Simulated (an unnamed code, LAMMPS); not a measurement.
# Aqueous H3O+ and HSO4-, 2.1 mol of acid per kg of water at 280 K (182 atoms): cheaper and dearer calculations compared, part 3 of 3

One fixed geometry of aqueous H3O+ and HSO4-, 2.1 mol of acid per kg of water at 280 K (182 atoms) is solved on a ladder of settings. A setting counts as converged where the r.m.s. difference of forces stays under 1 % of the r.m.s. force.

unnamed code; Kohn-Sham DFT, PBE+D4, PAW (set soft_2), plane waves.

The cell: 64 O, 2 S and 116 H. The network of contacts between molecules at the start is that of the classical potential that made the cell. The density was typed from a rule of thumb and may lie off the real one at this temperature. Sampling is at Γ alone, for a cell whose shortest periodic width is 12 Å.

So far. Step 6 (Functional PBE0+D4): Forces differ from the reference by 375 meV/Å r.m.s., 56 % of their size; the pressure by -2.6 GPa and the gap by +2.7 eV. It took 3.9 min and 17 cycles; the reference's time can't be set against it, since the two runs asked for unlike analyses. Step 7 (Cutoff 350 eV): Forces differ from the reference by 9.5 meV/Å r.m.s., 1.4 % of their size, over a tolerance of 1 %; the energy by +39 meV/atom, the pressure by +0.069 GPa and the gap by -0.0096 eV.

### Step 10. Distances and neighbours

These statistics describe the geometry on which the runs were made.

Density 1.11 g/cm³, 9.869 Å³ an atom.

g(r), total and by pair (bins of 0.2 Å):

| r (Å) | total | H-H | H-O | H-S | O-O | O-S | S-S |
| --- | --- | --- | --- | --- | --- | --- | --- |
| 0.90 | 2.86 | 0.00 | 6.40 | 0.00 | 0.00 | 0.00 | 0.00 |
| 1.10 | 2.17 | 0.00 | 4.86 | 0.00 | 0.00 | 0.00 | 0.00 |
| 1.30 | 0.02 | 0.00 | 0.00 | 0.00 | 0.00 | 2.96 | 0.00 |
| 1.50 | 0.32 | 0.18 | 0.29 | 0.00 | 0.00 | 15.80 | 0.00 |
| 1.70 | 1.61 | 2.33 | 1.46 | 0.00 | 0.00 | 2.12 | 0.00 |
| 1.90 | 0.48 | 0.17 | 0.92 | 0.00 | 0.00 | 0.00 | 0.00 |
| 2.10 | 0.58 | 0.92 | 0.43 | 1.50 | 0.00 | 0.00 | 0.00 |
| 2.30 | 0.68 | 1.39 | 0.15 | 0.00 | 0.44 | 0.00 | 0.00 |
| 2.50 | 0.71 | 1.22 | 0.24 | 0.46 | 0.78 | 0.00 | 0.00 |
| 2.70 | 0.94 | 0.87 | 0.50 | 2.50 | 2.67 | 0.00 | 0.00 |
| 2.90 | 0.87 | 0.66 | 0.83 | 2.25 | 1.62 | 0.00 | 0.00 |
| 3.10 | 0.96 | 0.70 | 1.29 | 0.63 | 0.65 | 0.00 | 0.00 |
| 3.30 | 1.17 | 0.86 | 1.58 | 0.27 | 0.87 | 0.00 | 0.00 |
| 3.50 | 1.15 | 1.09 | 1.25 | 0.51 | 1.02 | 2.29 | 0.00 |
| 3.70 | 1.08 | 1.02 | 1.15 | 1.33 | 0.90 | 3.22 | 0.00 |
| 3.90 | 1.14 | 1.33 | 1.08 | 1.02 | 0.80 | 1.12 | 0.00 |
| 4.10 | 1.05 | 1.18 | 0.92 | 1.10 | 1.06 | 1.65 | 0.00 |
| 4.30 | 1.03 | 1.02 | 1.00 | 2.01 | 1.07 | 1.21 | 0.00 |
| 4.50 | 1.04 | 1.04 | 0.96 | 0.62 | 1.36 | 1.12 | 0.00 |
| 4.70 | 0.98 | 0.99 | 0.97 | 0.69 | 1.04 | 0.24 | 16.00 |
| 4.90 | 1.00 | 1.04 | 0.94 | 1.16 | 1.08 | 0.70 | 0.00 |
| 5.10 | 1.03 | 1.02 | 1.07 | 0.60 | 0.94 | 0.63 | 0.00 |
| 5.30 | 0.91 | 0.84 | 0.98 | 0.88 | 0.90 | 0.81 | 0.00 |
| 5.50 | 0.96 | 0.92 | 0.99 | 0.72 | 0.98 | 0.73 | 0.00 |
| 5.70 | 0.94 | 0.92 | 0.93 | 1.13 | 0.88 | 2.23 | 0.00 |
| 5.90 | 0.98 | 0.95 | 1.03 | 1.59 | 0.87 | 0.96 | 0.00 |

Bonds by pair of elements; cutoffs follow the first minimum of g(r), held within bounds set by covalent radii, and pairs that aren't listed don't count as bonded:

| pair A-B | cutoff (Å) | bonds | mean length (Å) | spread (Å) | shortest (Å) | B about A | A about B |
| --- | --- | --- | --- | --- | --- | --- | --- |
| H-O | 1.21 | 116 | 0.999 | 0.005 | 0.963 | 1 | 1.81 |
| O-S | 2.02 | 8 | 1.47 | 0.07 | 1.39 | 0.125 | 4 |

How many atoms have how many bonded neighbours:

| element | mean | 1 | 2 | 3 | 4 |
| --- | --- | --- | --- | --- | --- |
| H | 1 | 116 | 0 | 0 | 0 |
| O | 1.94 | 6 | 56 | 2 | 0 |
| S | 4 | 0 | 0 | 0 | 2 |

Bond angles, per cent of each kind in bins of 5°:

| angle (°) | H-O-H | O-S-O |
| --- | --- | --- |
| 95–100 | 1.7 | 16.7 |
| 100–105 | 3.3 | 16.7 |
| 105–110 | 95.0 | 16.7 |
| 110–115 | 0.0 | 33.3 |
| 115–120 | 0.0 | 8.3 |
| 120–125 | 0.0 | 8.3 |

Bond angles (no mean is given where the spread exceeds 20°):

| angle | count | mean (°) | spread (°) |
| --- | --- | --- | --- |
| H-O-H | 60 | 109 | 2 |
| O-S-O | 12 | 109 | 7.2 |
| H-O-S | 2 | 102 | 0.9 |

Hydrogen bonds between water molecules (O–O under 3.5 Å, H–O···O angle under 30°):

| hydrogen bonds to other water | molecules |
| --- | --- |
| 0 | 0 |
| 1 | 2 |
| 2 | 9 |
| 3 | 16 |
| 4 | 23 |
| 5 | 4 |

Bond length by coordination (bonds to H left out):

| element | coordination | atoms | mean bond length (Å) |
| --- | --- | --- | --- |
| O | 1 | 6 | 1.44 |
| O | 2 | 2 | 1.59 |

With the cutoffs above, all H atoms have 1, 88 % of O atoms have 2 and all S atoms have 4 bonded neighbours. The H-O-H angle averages 109° with a spread of 2°. The 54 water molecules hold 3.33 hydrogen bonds each to other water on average, with a mean O–O distance of 2.85 Å.

A closer look about O4, which bears the longest force: 13 atoms, nearest first, numbered in the order of the input, with positions taken from that point.

| atom | x | y | z | distance (Å) | bonds | Löwdin charge (e) | Fx | Fy | Fz (eV/Å) |
| --- | --- | --- | --- | --- | --- | --- | --- | --- | --- |
| O4 | 0.00 | 0.00 | 0.00 | 0.00 | 1 | -0.73 | 4.21 | 0.97 | -2.63 |
| S2 | -1.06 | -0.39 | 0.80 | 1.39 | 4 | 2.56 | -3.88 | -2.58 | 1.43 |
| H161 | 0.58 | 1.20 | -0.77 | 1.55 | 1 | 0.39 | 0.84 | 0.32 | -0.76 |
| H12 | 1.65 | -0.14 | 0.94 | 1.90 | 1 | 0.42 | -0.77 | 0.24 | -0.04 |
| O3 | -1.86 | 0.71 | 1.25 | 2.35 | 1 | -0.73 | -0.95 | 1.29 | 0.59 |
| O5 | -0.70 | -1.32 | 1.84 | 2.37 | 1 | -0.73 | 0.25 | -0.26 | 0.29 |
| O1 | -2.03 | -1.28 | -0.10 | 2.41 | 2 | -0.66 | -0.93 | 1.69 | 0.36 |
| H6 | -1.41 | -1.88 | -0.52 | 2.41 | 1 | 0.41 | 0.87 | -2.10 | -1.25 |
| O159 | 1.30 | 1.70 | -1.27 | 2.49 | 2 | -0.70 | 0.48 | 0.46 | -0.82 |
| O7 | 2.23 | 0.08 | 1.70 | 2.80 | 2 | -0.65 | -0.87 | 0.39 | 0.66 |
| H160 | 1.39 | 1.31 | -2.19 | 2.90 | 1 | 0.39 | -0.11 | 0.22 | 1.36 |
| H109 | -2.36 | 1.72 | 0.04 | 2.92 | 1 | 0.37 | -0.67 | 0.92 | -0.27 |
| H59 | -1.58 | 1.59 | -1.88 | 2.92 | 1 | 0.38 | -0.63 | 0.09 | -1.14 |

The column of bonds counts only the pairs H-O within 1.21 Å, O-S within 2.02 Å; other neighbours, such as metal atoms beside each other in a compound, aren't counted, and periodic images can show an atom twice.

### Step 11. Outcome

```json
{
  "free energy per atom": "-219.6950 eV/atom",
  "pressure": "-0.917 GPa",
  "r.m.s. force component": "0.6682 eV/Å",
  "gap (highest filled to lowest empty level)": "4.155 eV",
  "wall time of the 5 DFT runs": "6.7 min"
}
```

**Reading.** No finished run tests a higher cutoff or a denser k-mesh on its own, so convergence there is open. Of the numerical variants, cutoff 350 eV (1.4 %) and support functions low (1.9 %) lie over 1 %. Among the changes of functional, dispersion, potentials or spin set against this reference, functional PBE0+D4 moves the forces most, by 375 meV/Å r.m.s. (56 %). At 182 atoms the run with support functions low takes roughly 5.8 times the time of plane waves (whose run also made extra analyses, so the like-for-like ratio is larger), in 11 SCF cycles against 9. Differences between support functions and plane waves include what basis error the plane-wave run still has. The gap changes by +2.66 eV with PBE0 (besides, the parameters of the dispersion term change with the functional).

The highest filled and lowest empty levels differ by 4.16 eV (at Γ alone); a semilocal functional tends to put such gaps too low. In a disordered cell it changes from sample to sample and from frame to frame. With the cutoffs above, all H atoms have 1, 88 % of O atoms have 2 and all S atoms have 4 bonded neighbours. The 54 water molecules hold 3.33 hydrogen bonds each to other water on average, with a mean O–O distance of 2.85 Å.

Caveats: The force components of 0.67 eV/Å r.m.s. reflect the temperature of the frame as well as the gap between the generating potential and DFT, above all in bond lengths inside molecules. The pressure of a single frame lacks the kinetic term.

Wall times in the study that this comes from, which may hold more runs than are used here (H58SO32, 182 atoms), on shared hosts:

| program | run | level | k-mesh | cutoff | hardware | wall time |
| --- | --- | --- | --- | --- | --- | --- |
| unnamed code | SCF and DOS | PBE+D4 | 1×1×1 | 420 eV | 4 threads of Intel Xeon 6975P-C (Granite Rapids) | 17 s |
| unnamed code | SCF and DOS | r2SCAN+D4 | 1×1×1 | 500 eV | 4 threads of Intel Xeon 6975P-C (Granite Rapids) | 36 s |
| unnamed code | SCF and DOS | PBE+D4, low-accuracy support functions | 1×1×1 | 420 eV | 4 threads of Intel Xeon 6975P-C (Granite Rapids) | 100 s |
| unnamed code | SCF and DOS | PBE0+D4 | 1×1×1 | 420 eV | 4 threads of Intel Xeon 6975P-C (Granite Rapids) | 3.9 min |
| unnamed code | SCF and DOS | PBE+D4 | 1×1×1 | 350 eV | 4 threads of Intel Xeon 6975P-C (Granite Rapids) | 14 s |

[Logs are printed without paths, hosts, clocks, repeated set-up lines and the standing remarks that a program may print on its own settings, such as how far it seeks lower states.]

[Hosts, paths, dates, database ids (printed as entryN), source tags and the programs' standing remarks are cut or masked in the printed files.]
